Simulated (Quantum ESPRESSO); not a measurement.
**LaAsRuO: parallel and opposed starts**

Aim: find out which collinear order of LaAsRuO costs least.

Method: PBEsol; plane waves with GBRV 1.5 PBEsol potentials, no spin-orbit coupling, in Quantum ESPRESSO 7.5.

**1. Set-up**

The structure is tetragonal, space group P4/nmm (No. 129). The conventional cell has a = 4.120 Å, b = 4.120 Å, c = 8.491 Å, α = 90.00°, β = 90.00°, γ = 90.00°. La has 4 Ru at 2.73 Å and 1 As at 2.93 Å and 4 O at 3.21 Å nearest. Nearest to As lie 4 O at 2.11 Å. Ru has 4 La at 2.73 Å and 4 Ru at 2.91 Å nearest. O has 4 As at 2.11 Å and 4 La at 3.21 Å nearest. Farther neighbours and most contacts between anions are not listed.

Coordinates:

```cif
data_structure
_symmetry_space_group_name_H-M 'P4/nmm:1'
_symmetry_Int_Tables_number 129
_cell_length_a 4.1195
_cell_length_b 4.1195
_cell_length_c 8.4913
_cell_angle_alpha 90.000
_cell_angle_beta 90.000
_cell_angle_gamma 90.000
_cell_volume 144.10
loop_
_atom_site_label
_atom_site_type_symbol
_atom_site_symmetry_multiplicity
_atom_site_Wyckoff_symbol
_atom_site_fract_x
_atom_site_fract_y
_atom_site_fract_z
_atom_site_occupancy
La1 La 2 c 0.00000 0.50000 0.78984 1
As1 As 2 c 0.00000 0.50000 0.44518 1
Ru1 Ru 2 a 0.00000 0.00000 0.00000 1
O1 O 2 b 0.00000 0.00000 0.50000 1
```

The cell comes from Materials Project 2023-11-01, a database of computed structures, and need not be the stable phase.

**2. Run 1, typed as ferro ++**

The signs are those of the starting moments on the seeded atoms, the atoms that are given a moment.

File pw.in:

```
&CONTROL
  calculation = 'scf'
  prefix = 'pwscf'
  outdir = './tmp'
  pseudo_dir = './pseudo'
  disk_io = 'nowf'
/
&SYSTEM
  ibrav = 0
  nat = 8
  ntyp = 4
  ecutwfc = 40
  ecutrho = 280
  nbnd = 52
  occupations = 'smearing'
  smearing = 'fd'
  degauss = 0.00734986
  nspin = 2
  starting_magnetization(1) = 0
  starting_magnetization(2) = 0
  starting_magnetization(3) = 0.0938
  starting_magnetization(4) = 0
/
&ELECTRONS
  conv_thr = 1.6d-08
  electron_maxstep = 150
  mixing_beta = 0.3
/
ATOMIC_SPECIES
La    138.9055 la_pbesol_v1.uspp.F.UPF
As     74.9216 as_pbesol_v1.uspp.F.UPF
Ru    101.0700 ru_pbesol_v1.2.uspp.F.UPF
O      15.9990 o_pbesol_v1.2.uspp.F.UPF
CELL_PARAMETERS angstrom
   4.1195000000    0.0000000000    0.0000000000
   0.0000000000    4.1195000000    0.0000000000
   0.0000000000    0.0000000000    8.4913000000
ATOMIC_POSITIONS crystal
La      0.0000000000    0.5000000000    0.7898370000
La      0.5000000000    0.0000000000    0.2101630000
As      0.0000000000    0.5000000000    0.4451850000
As      0.5000000000    0.0000000000    0.5548150000
Ru      0.0000000000    0.0000000000    0.0000000000
Ru      0.5000000000    0.5000000000    0.0000000000
O       0.0000000000    0.0000000000    0.5000000000
O       0.5000000000    0.5000000000    0.5000000000
K_POINTS automatic
6 6 6 0 0 0
```

Command:

```bash
OMP_NUM_THREADS=1 mpirun -n 4 pw.x -nk 4 -in pw.in > pw.out
```

Log:

```text
Program PWSCF v.7.5 starts

     Message from routine setup:
     using ibrav=0 with symmetry is DISCOURAGED, use correct ibrav instead

     K-points division:     npool     =       4
     Subspace diagonalization in iterative solution of the eigenvalue problem:

     G-vector sticks info
     --------------------
     sticks:   dense  smooth     PW     G-vecs:    dense   smooth      PW
     Sum        1353     777    233                77005    33257    5499

     Using Slab Decomposition

     bravais-lattice index     =            0
     lattice parameter (alat)  =       7.7847  a.u.
     unit-cell volume          =     972.4333 (a.u.)^3
     number of atoms/cell      =            8
     number of atomic types    =            4
     number of electrons       =        76.00
     number of Kohn-Sham states=           52
     kinetic-energy cutoff     =      40.0000  Ry
     charge density cutoff     =     280.0000  Ry
     scf convergence threshold =      1.6E-08
     mixing beta               =       0.3000
     number of iterations used =            8  plain     mixing
     Exchange-correlation= SLA  PW   PSX  PSC
                           (   1   4  10   8   0   0   0)

     celldm(1)=   7.784727  celldm(2)=   0.000000  celldm(3)=   0.000000
     celldm(4)=   0.000000  celldm(5)=   0.000000  celldm(6)=   0.000000

     crystal axes: (cart. coord. in units of alat)
               a(1) = (   1.000000   0.000000   0.000000 )
               a(2) = (   0.000000   1.000000   0.000000 )
               a(3) = (   0.000000   0.000000   2.061245 )

     reciprocal axes: (cart. coord. in units 2 pi/alat)
               b(1) = (  1.000000  0.000000  0.000000 )
               b(2) = (  0.000000  1.000000  0.000000 )
               b(3) = (  0.000000  0.000000  0.485144 )

     PseudoPot. # 1 for La read from file:
     la_pbesol_v1.uspp.F.UPF
     Pseudo is Ultrasoft + core correction, Zval = 11.0
     Generated by new atomic code, or converted to UPF format
     Using radial grid of  995 points,  8 beta functions with:
                l(1) =   0
                l(2) =   0
                l(3) =   1
                l(4) =   1
                l(5) =   2
                l(6) =   2
                l(7) =   3
                l(8) =   3
     Q(r) pseudized with  8 coefficients,  rinner =    1.700   1.700   1.700
                                                       1.700   1.700   1.700
                                                       1.700

     PseudoPot. # 2 for As read from file:
     as_pbesol_v1.uspp.F.UPF
     Pseudo is Ultrasoft + core correction, Zval =  5.0
     Generated by new atomic code, or converted to UPF format
     Using radial grid of  875 points,  6 beta functions with:
                l(1) =   0
                l(2) =   0
                l(3) =   1
                l(4) =   1
                l(5) =   2
                l(6) =   2
     Q(r) pseudized with  8 coefficients,  rinner =    1.300   1.300   1.300
                                                       1.300   1.300

     PseudoPot. # 3 for Ru read from file:
     ru_pbesol_v1.2.uspp.F.UPF
     Pseudo is Ultrasoft + core correction, Zval = 16.0
     Generated by new atomic code, or converted to UPF format
     Using radial grid of  967 points,  6 beta functions with:
                l(1) =   0
                l(2) =   0
                l(3) =   1
                l(4) =   1
                l(5) =   2
                l(6) =   2
     Q(r) pseudized with  8 coefficients,  rinner =    1.300   1.300   1.300
                                                       1.300   1.300

     PseudoPot. # 4 for O  read from file:
     o_pbesol_v1.2.uspp.F.UPF
     Pseudo is Ultrasoft + core correction, Zval =  6.0
     Generated by new atomic code, or converted to UPF format
     Using radial grid of  737 points,  5 beta functions with:
                l(1) =   0
                l(2) =   0
                l(3) =   1
                l(4) =   1
                l(5) =   2
     Q(r) pseudized with  8 coefficients,  rinner =    0.900   0.900   0.900
                                                       0.900   0.900

     atomic species   valence    mass     pseudopotential
     La               11.00   138.90550     La( 1.00)
     As                5.00    74.92160     As( 1.00)
     Ru               16.00   101.07000     Ru( 1.00)
     O                 6.00    15.99900     O ( 1.00)

     Starting magnetic structure
     atomic species   magnetization
     La              0.000
     As              0.000
     Ru              0.094
     O               0.000

     16 Sym. Ops., with inversion, found ( 8 have fractional translation)

   Cartesian axes

     site n.     atom                  positions (alat units)
         1        La     tau(   1) = (   0.0000000   0.5000000   1.6280478  )
         2        La     tau(   2) = (   0.5000000   0.0000000   0.4331975  )
         3        As     tau(   3) = (   0.0000000   0.5000000   0.9176355  )
         4        As     tau(   4) = (   0.5000000   0.0000000   1.1436098  )
         5        Ru     tau(   5) = (   0.0000000   0.0000000   0.0000000  )
         6        Ru     tau(   6) = (   0.5000000   0.5000000   0.0000000  )
         7        O      tau(   7) = (   0.0000000   0.0000000   1.0306226  )
         8        O      tau(   8) = (   0.5000000   0.5000000   1.0306226  )

     number of k points=    40  Fermi-Dirac smearing, width (Ry)=  0.0073
                       cart. coord. in units 2pi/alat
        k(    1) = (   0.0000000   0.0000000   0.0000000), wk =   0.0046296
        k(    2) = (   0.0000000   0.0000000   0.0808573), wk =   0.0092593
        k(    3) = (   0.0000000   0.0000000   0.1617145), wk =   0.0092593
        k(    4) = (   0.0000000   0.0000000  -0.2425718), wk =   0.0046296
        k(    5) = (   0.0000000   0.1666667   0.0000000), wk =   0.0185185
        [... 35 further k-points ...]

     Dense  grid:    77005 G-vectors     FFT dimensions: (  48,  48,  90)

     Smooth grid:    33257 G-vectors     FFT dimensions: (  32,  32,  72)

     Generating pointlists ...
     new r_m :   0.2729 (alat units)  2.1244 (a.u.) for type    1
     new r_m :   0.2115 (alat units)  1.6461 (a.u.) for type    2
     new r_m :   0.2729 (alat units)  2.1244 (a.u.) for type    3
     new r_m :   0.2115 (alat units)  1.6461 (a.u.) for type    4

     Initial potential from superposition of free atoms

     starting charge      73.9407, renormalised to      76.0000

     negative rho (up, down):  1.579E-01 1.442E-01
     Starting wfcs are   82 randomized atomic wfcs

     Self-consistent Calculation

     iteration #  1     ecut=    40.00 Ry     beta= 0.30
     Davidson diagonalization with overlap
     ethr =  1.00E-02,  avg # of iterations =  2.0

     negative rho (up, down):  1.274E-01 1.180E-01

     total energy              =    -715.04803822 Ry
     estimated scf accuracy    <      52.21311849 Ry

     total magnetization       =     0.39 Bohr mag/cell
     absolute magnetization    =     0.44 Bohr mag/cell

     iteration #  2     ecut=    40.00 Ry     beta= 0.30
     Davidson diagonalization with overlap
     ethr =  1.00E-02,  avg # of iterations =  7.5

     negative rho (up, down):  1.282E-01 1.197E-01

     total energy              =    -725.48093118 Ry
     estimated scf accuracy    <     264.76908468 Ry

     total magnetization       =     0.01 Bohr mag/cell
     absolute magnetization    =     0.05 Bohr mag/cell

     iteration #  3     ecut=    40.00 Ry     beta= 0.30
     Davidson diagonalization with overlap
     ethr =  1.00E-02,  avg # of iterations =  8.1

     negative rho (up, down):  1.260E-01 1.179E-01

     total energy              =    -736.97625423 Ry
     estimated scf accuracy    <       5.27184518 Ry

     total magnetization       =     0.44 Bohr mag/cell
     absolute magnetization    =     0.78 Bohr mag/cell

     [... further iterations left out ...]

     iteration # 19     ecut=    40.00 Ry     beta= 0.30
     Davidson diagonalization with overlap
     ethr =  2.86E-10,  avg # of iterations =  4.7

     negative rho (up, down):  1.060E-01 1.060E-01

     total energy              =    -737.07069855 Ry
     estimated scf accuracy    <       0.00000035 Ry

     total magnetization       =    -0.00 Bohr mag/cell
     absolute magnetization    =     0.00 Bohr mag/cell

     iteration # 20     ecut=    40.00 Ry     beta= 0.30
     Davidson diagonalization with overlap
     ethr =  2.86E-10,  avg # of iterations =  3.0

     negative rho (up, down):  1.060E-01 1.060E-01

     total energy              =    -737.07069860 Ry
     estimated scf accuracy    <       0.00000002 Ry

     total magnetization       =     0.00 Bohr mag/cell
     absolute magnetization    =     0.00 Bohr mag/cell

     iteration # 21     ecut=    40.00 Ry     beta= 0.30
     Davidson diagonalization with overlap
     ethr =  2.75E-11,  avg # of iterations =  5.0

     negative rho (up, down):  1.060E-01 1.060E-01

     total energy              =    -737.07069861 Ry
     estimated scf accuracy    <       0.00000009 Ry

     total magnetization       =     0.00 Bohr mag/cell
     absolute magnetization    =     0.00 Bohr mag/cell

     iteration # 22     ecut=    40.00 Ry     beta= 0.30
     Davidson diagonalization with overlap
     ethr =  2.75E-11,  avg # of iterations =  4.3

     negative rho (up, down):  1.060E-01 1.060E-01

     Magnetic moment per site  (integrated on atomic sphere of radius R)
     atom   1 (R=0.273)  charge=  7.5411  magn=  0.0000
     atom   2 (R=0.273)  charge=  7.5411  magn=  0.0000
     atom   3 (R=0.211)  charge=  1.8059  magn=  0.0000
     atom   4 (R=0.211)  charge=  1.8059  magn=  0.0000
     atom   5 (R=0.273)  charge= 14.2868  magn= -0.0000
     atom   6 (R=0.273)  charge= 14.2868  magn= -0.0000
     atom   7 (R=0.211)  charge=  5.6750  magn=  0.0000
     atom   8 (R=0.211)  charge=  5.6750  magn=  0.0000

     End of self-consistent calculation

     [... lines left out ...]
     the Fermi energy is    13.1298 ev

!    total energy              =    -737.07069861 Ry
     estimated scf accuracy    <          2.2E-09 Ry
     smearing contrib. (-TS)   =      -0.01278163 Ry
     internal energy E=F+TS    =    -737.05791699 Ry

     The total energy is F=E-TS. E is the sum of the following terms:
     one-electron contribution =    -262.41037580 Ry
     hartree contribution      =     173.46714349 Ry
     xc contribution           =    -226.97450558 Ry
     ewald contribution        =    -421.14017910 Ry

     total magnetization       =    -0.00 Bohr mag/cell
     absolute magnetization    =     0.00 Bohr mag/cell

     convergence has been achieved in  22 iterations

=------------------------------------------------------------------------------=
   JOB DONE.
=------------------------------------------------------------------------------=
```

Elapsed: 4.6 min, on 4 MPI ranks of Arm Neoverse V1, shared host; peak memory 1.5 GiB.

The spin moment in the atom's sphere vanishes on all atoms.

Numbers from this step:

| Item | Value |
| --- | --- |
| smearing term TS | 0.1739 eV |
| magnetization | 0 μB |
| absolute magnetization | 0 μB |
| final state | non-magnetic |

(Part 1 of 2 ends here.)

[Logs and program files are shortened in this print: banners, set-up blocks, solver, clock and traceback lines can be left out without a mark of their own.]

[Logs are printed without paths, hosts, clocks, repeated set-up lines and the standing remarks that a program may print on its own settings, such as how far it seeks lower states.]

[Hosts, paths, dates, database ids (printed as entryN), source tags and the programs' standing remarks are cut or masked in the printed files.]

[Where a cell is said to come from a database of computed structures, the database is the Materials Project.]
